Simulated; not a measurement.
# Thickness series of a ZrB2/Be2C/TiC junction, part 3 of 6

Aim: the conductance of ZrB2/Be2C/TiC junctions as the barrier thickens. The lower electrode is ZrB2 AlB2(0001), the upper one TiC rock salt(111); the barrier is Be2C fluorite(111) (whole trilayers). In the first transport cell, after relaxation, the nearest pair of electrode and barrier is B–C at 1.84 Å, along the normal, at the lower face and C–Be at 1.81 Å, along the normal, at the upper one. All share a net of side 3.18 Å, which strains the lower electrode by +0.0 %, the upper one by +3.9 % and the barrier by +3.9 %, against typed lattice constants near PBE's. The first steps treat the bulk electrodes alone.

PBE DFT, plane waves, PAW files (the session's first sound run).

So far: The starting structure; Layer spacing of the electrode, 3 atoms, electrode ZrB2 AlB2(0001); The strained electrode, 6 atoms, electrode TiC rock salt(111); Relaxation.

## (4) Relaxation (continued)

The steps of the relaxation:

| step | energy less that of the first step (eV) | largest force component (eV/Å) |
| --- | --- | --- |
| 1 | 0.0000 | 3.7910 |
| 2 | -1.0869 | 2.1852 |
| 3 | -1.8577 | 0.7287 |
| 4 | -2.0409 | 0.7908 |
| 5 | -2.1306 | 0.3057 |
| 6 | -2.1521 | 0.2775 |
| 7 | -2.1649 | 0.1381 |
| 8 | -2.1681 | 0.0676 |
| 9 | -2.1693 | 0.0115 |

The run keeps the 6 symmetry operations that it works with, so distortions that break them were not tested.

The atoms that moved most (Å):

| atom | dx | dy | dz | length |
| --- | --- | --- | --- | --- |
| B6 | 0.000 | 0.000 | -0.563 | 0.563 |
| C16 | 0.000 | 0.000 | 0.407 | 0.407 |
| C18 | 0.000 | 0.000 | 0.404 | 0.404 |
| Be15 | 0.000 | 0.000 | 0.368 | 0.368 |
| B3 | 0.000 | 0.000 | -0.363 | 0.363 |
| B2 | 0.000 | 0.000 | -0.323 | 0.323 |
| Be13 | 0.000 | 0.000 | 0.311 | 0.311 |
| Zr4 | 0.000 | 0.000 | -0.304 | 0.304 |

The relaxed structure:

```cif
data_structure
_symmetry_space_group_name_H-M 'P 1'
_symmetry_Int_Tables_number 1
_cell_length_a 3.1800
_cell_length_b 3.1800
_cell_length_c 33.9244
_cell_angle_alpha 90.000
_cell_angle_beta 90.000
_cell_angle_gamma 120.000
_cell_volume 297.10
loop_
_atom_site_label
_atom_site_type_symbol
_atom_site_fract_x
_atom_site_fract_y
_atom_site_fract_z
_atom_site_occupancy
Zr1 Zr 0.00000 0.00000 0.22829 1
B2 B 0.33333 0.66667 0.27861 1
B3 B 0.66667 0.33333 0.27744 1
Zr4 Zr 0.00000 0.00000 0.33149 1
B5 B 0.33333 0.66667 0.38764 1
B6 B 0.66667 0.33333 0.37618 1
Be7 Be 0.00000 0.00000 0.42480 1
C8 C 0.33333 0.66667 0.44183 1
Be9 Be 0.66667 0.33333 0.46288 1
Be10 Be 0.33333 0.66667 0.50165 1
C11 C 0.66667 0.33333 0.51579 1
Be12 Be 0.00000 0.00000 0.53781 1
Be13 Be 0.66667 0.33333 0.57776 1
C14 C 0.00000 0.00000 0.59027 1
Be15 Be 0.33333 0.66667 0.61531 1
C16 C 0.33333 0.66667 0.66864 1
Ti17 Ti 0.66667 0.33333 0.69248 1
C18 C 0.00000 0.00000 0.74025 1
Ti19 Ti 0.33333 0.66667 0.76414 1
```

This step gave:

```
free energy  : -15804.0947 eV
Fermi energy : 5.434 eV
```

The largest force component on a free atom ends at 0.012 eV/Å. At one or more of this run's solves the program warned of density in the dipole ramp over its bound, where dipole, forces and levels can be off.

## (5) T(E) of the junction

This step: PBE DFT, plane waves, PAW files; ballistic transmission by layer matching between semi-infinite leads.

System of this step: ZrB2/Be2C/TiC. The cell holds 47 atoms: 16 B, 7 Zr, 6 Be, 11 C and 7 Ti. Cell: a = 3.180 Å, b = 3.180 Å, c = 65.145 Å, α = 90.0°, β = 90.0°, γ = 120.0°. Regions: left electrode, 23 atoms (16 B and 7 Zr); barrier, 9 atoms (6 Be and 3 C); right electrode, 15 atoms (8 C and 7 Ti). Vacuum lies along c.

The relaxed core is set between ideal electrode layers (this cell holds 9 atomic planes between the electrodes; where that differs from the relaxed slab, whole periods were copied in or cut out without a new relaxation), which the solver continues as semi-infinite leads. A wide energy window on a coarse mesh (12×12) shows where the Fermi level lies against the barrier's bands; the projected density of states shows how far the metals' states reach in.

input.yaml

```yaml
crystal:
  lattice:
    - [3.18, 0.0, 0.0]
    - [-1.59, 2.753960784, 0.0]
    - [0.0, 0.0, 65.1448332921]
  atoms:
    - { symbol: B, position: [0.33333333, 0.66666667, 0.1074528807] }
    - { symbol: B, position: [0.66666667, 0.33333333, 0.1074528807] }
    - { symbol: Zr, position: [0.0, 0.0, 0.1346067707] }
    - { symbol: B, position: [0.33333333, 0.66666667, 0.1617606606] }
    - { symbol: B, position: [0.66666667, 0.33333333, 0.1617606606] }
    - { symbol: Zr, position: [0.0, 0.0, 0.1889145506] }
    - { symbol: B, position: [0.33333333, 0.66666667, 0.2160684405] }
    - { symbol: B, position: [0.66666667, 0.33333333, 0.2160684405] }
    - { symbol: Zr, position: [0.0, 0.0, 0.2432223305] }
    - { symbol: B, position: [0.33333333, 0.66666667, 0.2703762204] }
    - { symbol: B, position: [0.66666667, 0.33333333, 0.2703762204] }
    - { symbol: Zr, position: [0.0, 0.0, 0.2975301104] }
    - { symbol: B, position: [0.33333333, 0.66666667, 0.3246840004] }
    - { symbol: B, position: [0.66666667, 0.33333333, 0.3246840004] }
    - { symbol: Zr, position: [0.0, 0.0, 0.3518378903] }
    - { symbol: B, position: [0.33333333, 0.66666667, 0.3789917803] }
    - { symbol: B, position: [0.66666667, 0.33333333, 0.3789917803] }
    - { symbol: Zr, position: [0.0, 0.0, 0.4061456702] }
    - { symbol: B, position: [0.33333333, 0.66666667, 0.4332995602] }
    - { symbol: B, position: [0.66666667, 0.33333333, 0.4332995602] }
    - { symbol: Zr, position: [0.0, 0.0, 0.4604534502] }
    - { symbol: B, position: [0.33333333, 0.66666667, 0.4896956996] }
    - { symbol: B, position: [0.66666667, 0.33333333, 0.483726022] }
    - { symbol: Be, position: [0.0, 0.0, 0.5090444648] }
    - { symbol: C, position: [0.33333333, 0.66666667, 0.5179107615] }
    - { symbol: Be, position: [0.66666667, 0.33333333, 0.5288755898] }
    - { symbol: Be, position: [0.33333333, 0.66666667, 0.5490647221] }
    - { symbol: C, position: [0.66666667, 0.33333333, 0.5564297458] }
    - { symbol: Be, position: [0.0, 0.0, 0.5678953315] }
    - { symbol: Be, position: [0.66666667, 0.33333333, 0.5887013089] }
    - { symbol: C, position: [0.0, 0.0, 0.5952110766] }
    - { symbol: Be, position: [0.33333333, 0.66666667, 0.6082531131] }
    - { symbol: C, position: [0.33333333, 0.66666667, 0.6360240305] }
    - { symbol: Ti, position: [0.66666667, 0.33333333, 0.6484393224] }
    - { symbol: C, position: [0.0, 0.0, 0.6672168452] }
    - { symbol: Ti, position: [0.33333333, 0.66666667, 0.685994368] }
    - { symbol: C, position: [0.66666667, 0.33333333, 0.7047718909] }
    - { symbol: Ti, position: [0.0, 0.0, 0.7235494137] }
    - { symbol: C, position: [0.33333333, 0.66666667, 0.7423269366] }
    - { symbol: Ti, position: [0.66666667, 0.33333333, 0.7611044594] }
    - { symbol: C, position: [0.0, 0.0, 0.7798819823] }
    - { symbol: Ti, position: [0.33333333, 0.66666667, 0.7986595051] }
    - { symbol: C, position: [0.66666667, 0.33333333, 0.8174370279] }
    - { symbol: Ti, position: [0.0, 0.0, 0.8362145508] }
    - { symbol: C, position: [0.33333333, 0.66666667, 0.8549920736] }
    - { symbol: Ti, position: [0.66666667, 0.33333333, 0.8737695965] }
    - { symbol: C, position: [0.0, 0.0, 0.8925471193] }
kpoints:
  mp_grid: { grid: [12, 12, 1] }
scf:
  occupations: { method: fermi_dirac, width: 0.1 }
  max_iter: 150
hamiltonian:
  xc: pbe
output:
  transmission:
    kmesh: [12, 12]
    e_range: [-3, 3]
    de: 0.1
    leads: [[9, 12], [39, 41]]
  dos: { projected: true, e_range: [-6, 5], de: 0.05 }
  write_potential: true
  write_density: true
  volumetric_format: npy
  elf: true
```

On the command line:

```bash
$ dft run input.yaml --threads 4 --pin off --max-ram 10240MiB --backend cpu --events-out ev --progress --plain --runs-dir out
```

Numbers of over 12 decimals in the logs are rounded to 6 here.

Output:

```text
[...]
Crystal: 47 atoms, lattice volume = 570.512 Å³
Basis set: ecut = 420 eV, 11197 PW (Γ)
Bands: 183, of which v1, the nominal top of the filled ones, is band 136 counted from 1 (135 counted from 0)
Symmetry: 6 space group operations
[...]
k-points: 19 of 144 (time reversal used)
[...]
SCF iter   1: F=—  HF=-52619.297158 eV  |F-HF|=—  |Δ(HF+E_count)|=         —  Δρ=1.30e-2  dr2=1.70e2  ethr=1.77e-3  ⟨swp⟩=9.3  Hψ=18311  notcnv=0  defer=118
[...]
SCF iter  11: F=-52618.827020 eV  HF=-52618.827021 eV  |F-HF|=3.20e-8  |Δ(HF+E_count)|=   1.26e-8  Δρ=1.08e-6  dr2=3.74e-8  ethr=3.68e-11  ⟨swp⟩=19.6  Hψ=13020  notcnv=0
SCF 1 converged in 11 iterations: F = -52618.827020 eV  dr2 = 3.74e-8
[...]
transmission: 103 of 1026 steps passed
transmission: 208 of 1026 steps passed
[...]
transmission: 1026 of 1026 steps passed
WARN: The output density's exchange-correlation potential varies sharply where the density is thin. Do not read a vacuum level from v_tot or v_xc, or from such a field of the output density. On a cell that repeats whose density bears no net charge and no dipole along the vacuum's axis use v_es (v_loc + v_h of the components); under efield.dipole_correction with no amplitude use v_es + v_field, which holds any externa [...]
SCF converged after 11 iterations
Free energy (F): -52618.827020 eV
[...]
Internal energy: -52618.381915 eV  (E = F + TS)
E sigma→0 (E₀):  -52618.604467 eV
Entropy (-TS):   -0.445106 eV (-9.470 meV/atom)
Fermi energy:    9.540581 eV
[...]
--- Band table (eV; the first three rows and the last of 19) ---
  k-point 0: bands = [... 132 lower, 9.9965, 10.0522, 10.2204, 10.2204, 10.2706, 10.3688, 10.3688, 10.4720, ... 43 higher]
  k-point 1: bands = [... 132 lower, 9.8450, 9.8873, 9.9011, 10.0509, 10.3431, 10.3674, 10.4590, 10.5174, ... 43 higher]
  k-point 2: bands = [... 132 lower, 9.3305, 9.5230, 9.6150, 9.6762, 9.9171, 10.0577, 10.2370, 10.4353, ... 43 higher]
  k-point 18: bands = [... 132 lower, 8.6165, 8.8184, 8.9264, 9.2471, 9.3847, 9.8358, 9.8358, 11.0496, ... 43 higher]
--- Transmission ---
  basis      : 85 plane waves across, 54 finite elements along
  points     : 19, standing for a mesh of 12 x 12
  energies   : 61 from -3.000000 to 3.000000 eV about the Fermi level, 0.100000 eV apart; the leads are filled to 0.000000 eV, and channels, transmission and decay are at 0.000000 eV
  crystal 0  : B2Zr1, at the sites [9, 12], period 3.5379 Å, over 24.77 Å; its Hamiltonian steps by up to 61.7 meV: too much for a lead, lay more layers or, if its atoms are ordered, name the step of that order
    offset         : up to 0.0000 Å between an atom of the period and one for which it stands
    channels       : 3.402778e-1 a spin
    conductance    : none, the energies end too early or step too widely for 300 K: set another output.transmission.e_range or a lower de, or, where they end at an eighth of basis.ecutwfc, a higher one
    slowest decay  : 0.1125 /Å at (0.2500, 0.1667)
  crystal 1  : Ti1C1, at the sites [39, 41], period 2.4465 Å, over 17.13 Å; its Hamiltonian steps by up to 23.4 meV
[...]
channels       : 4.791667e-1 a spin
[...]
slowest decay  : 0.0663 /Å at (0.4167, 0.0000)
  junction   : crystal 0 to crystal 1, 20.97 to 49.50 Å
    transmission   : 1.878161e-2 a spin
[...]
```

The job ended after 2.7 min (4 threads of Arm Neoverse V2, shared host; peak memory 3.7 GiB; 11 min of CPU time).

Reading the cycles: dr2 is the Hartree energy of the density residual (eV), the measure of convergence; HF is the Harris–Foulkes estimate of the energy, which meets the free energy F at convergence.

This step gave:

- free energy: -52618.8270 eV
- Fermi energy: 9.541 eV
- level to which the leads are filled: 0 eV from the Fermi level
- transmission at the Fermi level (a spin, zone mean): 0.01878
- channels of the lower lead: 0.3403
- channels of the upper lead: 0.4792
- potential step in the lower lead: 61.7 meV
- potential step in the upper lead: 23.4 meV

One spin. Table of transmission, zone mean by energy, zero at the Fermi level:

| energy (eV) | transmission, zone mean |
| --- | --- |
| -3.00 | 0.0942 |
| -2.90 | 0.134 |
| -2.80 | 0.0783 |
| -2.60 | 0.0383 |
| -2.50 | 0.0623 |
| -2.40 | 0.0418 |
| -2.20 | 0.126 |
| -2.00 | 0.198 |
| -1.80 | 0.203 |
| -1.60 | 0.244 |
| -1.30 | 0.118 |
| -1.10 | 0.100 |
| -0.90 | 0.143 |
| -0.70 | 0.0666 |
| -0.50 | 0.0332 |
| -0.30 | 0.0104 |
| -0.10 | 0.0125 |
| 0.00 | 0.0188 |
| 0.10 | 0.0238 |
| 0.30 | 0.00728 |
| 0.50 | 0.00129 |
| 0.70 | 0.00262 |
| 0.90 | 0.00150 |
| 1.10 | 0.00110 |
| 1.30 | 0.00116 |
| 1.60 | 0.00177 |
| 1.80 | 0.00227 |
| 2.00 | 0.00297 |
| 2.20 | 0.00483 |
| 2.40 | 0.00902 |
| 2.60 | 0.00781 |
| 2.80 | 0.00949 |
| 3.00 | 0.00910 |

One spin. The open channels, zone mean by energy, zero at the Fermi level:

| energy (eV) | lower lead | upper lead |
| --- | --- | --- |
| -3.00 | 1.03 | 1.31 |
| -2.80 | 0.507 | 1.33 |
| -2.70 | 0.299 | 1.54 |
| -2.50 | 0.778 | 1.71 |
| -2.40 | 0.729 | 1.88 |
| -2.20 | 0.875 | 2.15 |
| -2.00 | 0.75 | 2.15 |
| -1.90 | 0.854 | 1.90 |
| -1.70 | 0.771 | 1.77 |
| -1.50 | 0.771 | 1.54 |
| -1.40 | 0.521 | 1.38 |
| -1.20 | 0.604 | 1.29 |
| -1.10 | 0.604 | 1.29 |
| -0.90 | 0.646 | 1 |
| -0.70 | 0.465 | 0.833 |
| -0.60 | 0.424 | 0.708 |
| -0.40 | 0.215 | 0.417 |
| -0.20 | 0.340 | 0.312 |
| -0.10 | 0.340 | 0.396 |
| 0.00 | 0.340 | 0.479 |
| 0.10 | 0.340 | 0.479 |
| 0.20 | 0.340 | 0.625 |
| 0.40 | 0.479 | 0.625 |
| 0.60 | 0.604 | 0.861 |
| 0.70 | 0.688 | 0.931 |
| 0.90 | 0.868 | 1.01 |
| 1.10 | 1.03 | 1.09 |
| 1.20 | 1.08 | 1.26 |
| 1.40 | 1.33 | 1.38 |
| 1.50 | 1.45 | 1.41 |
| 1.70 | 1.69 | 1.30 |
| 1.90 | 1.60 | 1.68 |
| 2.00 | 1.89 | 1.76 |
| 2.20 | 1.76 | 1.68 |
| 2.40 | 1.89 | 1.76 |
| 2.50 | 2.06 | 1.89 |
| 2.70 | 1.93 | 2.03 |
| 2.80 | 2.14 | 1.83 |
| 3.00 | 1.97 | 1.35 |

Transmission over k1 and k2. At 0.0000 eV from the Fermi level.

Values, 12 rows by 12 columns:
```
0.000 0.000 0.000 0.000 0.000 0.000 0.000 0.000 0.000 0.000 0.000 0.000
0.000 0.000 0.000 0.000 0.000 0.000 0.000 0.000 0.000 0.000 0.000 0.000
0.000 0.000 0.000 0.000 0.000 0.000 0.000 0.000 0.000 0.000 0.000 0.000
0.000 0.000 0.000 0.000 0.000 0.000 0.000 0.000 0.000 0.000 0.000 0.000
0.000 0.000 0.000 0.000 0.000 0.412 0.412 0.000 0.000 0.000 0.000 0.000
0.000 0.000 0.000 0.000 0.000 0.412 0.234 0.412 0.000 0.000 0.000 0.000
0.000 0.000 0.000 0.000 0.000 0.000 0.412 0.412 0.000 0.000 0.000 0.000
0.000 0.000 0.000 0.000 0.000 0.000 0.000 0.000 0.000 0.000 0.000 0.000
0.000 0.000 0.000 0.000 0.000 0.000 0.000 0.000 0.000 0.000 0.000 0.000
0.000 0.000 0.000 0.000 0.000 0.000 0.000 0.000 0.000 0.000 0.000 0.000
0.000 0.000 0.000 0.000 0.000 0.000 0.000 0.000 0.000 0.000 0.000 0.000
0.000 0.000 0.000 0.000 0.000 0.000 0.000 0.000 0.000 0.000 0.000 0.000
```
Columns: k1 (b1) from -0.5 to 0.417; rows upwards: k2 (b2) from -0.5 to 0.417.

Open channels of the lower lead over k1 and k2. At 0.0000 eV from the Fermi level.

Ten even steps from '0' (0.00) to '9' (2.00):
```
000000005005
500090005000
000000000000
509009009055
000095590000
000005550000
000009559000
555090090090
000000000000
500050009000
050050000000
005050005050
```
Columns: k1 (b1) from -0.5 to 0.417; rows upwards: k2 (b2) from -0.5 to 0.417.

Open channels of the upper lead over k1 and k2. At 0.0000 eV from the Fermi level.

Ten even steps from '_' (0.00) to '@' (3.00):
```
--__--____--__--________
__------__------________
____----____----________
________--__--__________
------____****____------
____------**@@**------__
--------____****____----
____________--__--______
__________----____----__
__________------__------
--________--__--____--__
__--______--__--______--
```
Columns: k1 (b1) from -0.5 to 0.417; rows upwards: k2 (b2) from -0.5 to 0.417.

Projected DOS an atom over height of the atomic layer and energy from the Fermi level. Layers: B2 Zr B2 Zr B2 Zr B2 Zr B2 Zr B2 Zr B2 Zr B2 Be C Be Be C Be BeC Be C Ti C Ti C Ti C Ti C Ti C Ti C Ti C; projections on atoms miss part of the total, and the computed bands can run out at the top of the range; a column is the mean of 3 neighbouring layers, the last of those left over.

Ten even steps from '_' (0.00 states/eV) to '@' (1.74 states/eV), each cell a mean:
```
..--..--..______........__
::==::==::______==........
::==--==--______@@++++==%%
::==::==--______%%**@@++##
::==::--::______%%++@@**##
..--::--::______====##--==
..--..--..______--::==::::
..::..--..______..::--::..
__......________....::..::
..______..____..........**
--..____..____--::______==
....__..______==--......++
::::......__......::::::--
..::..::..__....--====--==
====----::__....++******==
::------::....::++****##--
--======--..::..----::--..
..::::::::..::..::----==..
..::::::::......::::::::__
....::::::..............__
........::....____________
..............____________
```
Columns: height of the atomic layer (Å) from 8.77 to 57.5 (not evenly spaced); rows upwards: energy from the Fermi level (eV) from -6 to 5.

Electrostatic potential energy in the ca plane at fractional y = 0.333, with atoms of B and Be and C and Ti within 0.2 Å of it. With pseudopotentials it is smooth inside the atoms' cores, unlike the true potential.

Ten even steps from '0' (-42 eV) to '9' (13 eV), each cell a mean:
```
98888987789888887789999877899878998888999999
89999962158999862158999732587215886336999999
79999840038999850038998610375002884015899998
89999972268999972258999743687326996447999999
98888988889888888889999888899889999889999999
88767888888766789888888899999899999999999999
87656888888766789888888899998888899999999999
88767898898777789889988999999999999999999999
```
Columns run along c (16.0 Å, from fractional 0.39 to 0.64 of the cell; values clipped at the 3rd and 97th percentile), rows up along a (3.2 Å). Atoms in or near the plane, at fractional coordinates: B at (0.43, 0.67), B at (0.48, 0.67), Be at (0.53, 0.67), C at (0.56, 0.67), Be at (0.59, 0.67).

ELF in the ca plane at fractional y = 0.333, with atoms of B and Be and C and Ti within 0.2 Å of it. It is the smooth field of the valence electrons, not physical close to the nuclei.

Ten even steps from '0' (0.00) to '9' (0.83), each cell a mean:
```
88752112578874222478884235753478998633577631
33675335762376435873364112200599569851013310
00486446840067557950044111000698128850001110
44675335764476435874464113310599679841123320
88752112578874112468884236763468998534577631
77632332367752243136775478974235675335789852
66522552256642354125665589984223443235789962
77632332367752233247875468974346776335788852
```
Columns run along c (16.0 Å, from fractional 0.38 to 0.62 of the cell), rows up along a (3.2 Å). Atoms in or near the plane, at fractional coordinates: B at (0.38, 0.67), B at (0.43, 0.67), B at (0.48, 0.67), Be at (0.53, 0.67), C at (0.56, 0.67), Be at (0.59, 0.67).

Valence density in the ca plane at fractional y = 0.333, with atoms of B and Be and C and Ti within 0.2 Å of it. It is the smooth field of the valence electrons, not physical close to the nuclei.

Values in e/Å³, 5 rows by 16 columns, each cell a mean:
```
0.3 0.3 0.5 0.5 0.3 0.4 0.6 0.2 0.3 0.3 0.8 0.7 0.2 0.3 0.1 0.1
0.3 0.2 0.5 0.5 0.2 0.5 0.5 0.2 0.2 0.3 1.3 1.2 0.2 0.2 0.1 0.1
0.3 0.3 0.5 0.5 0.3 0.4 0.6 0.2 0.3 0.3 0.8 0.7 0.2 0.3 0.1 0.1
0.4 0.5 0.4 0.4 0.5 0.4 0.4 0.3 0.5 0.2 0.3 0.3 0.2 0.4 0.2 0.2
0.4 0.5 0.4 0.4 0.6 0.4 0.4 0.3 0.5 0.2 0.3 0.3 0.2 0.5 0.2 0.2
```
Columns run along c (16.0 Å, from fractional 0.39 to 0.64 of the cell), rows up along a (3.2 Å). Atoms in or near the plane, at fractional coordinates: B at (0.43, 0.67), B at (0.48, 0.67), Be at (0.53, 0.67), C at (0.56, 0.67), Be at (0.59, 0.67).

At the Fermi level the transmission is 0.019, as a zone mean for one spin on this coarse mesh. At the Fermi level the layers of this cell's barrier hold from 0.0056 to 0.56 states an eV and atom. In the worse lead the potential repeats within 62 meV, which the program flags as too much for a lead, so G carries that doubt.

(Part 3 of 6 ends here.)

[Logs are printed without paths, hosts, clocks, repeated set-up lines and the standing remarks that a program may print on its own settings, such as how far it seeks lower states.]

[Hosts, paths, dates, database ids (printed as entryN), source tags and the programs' standing remarks are cut or masked in the printed files.]
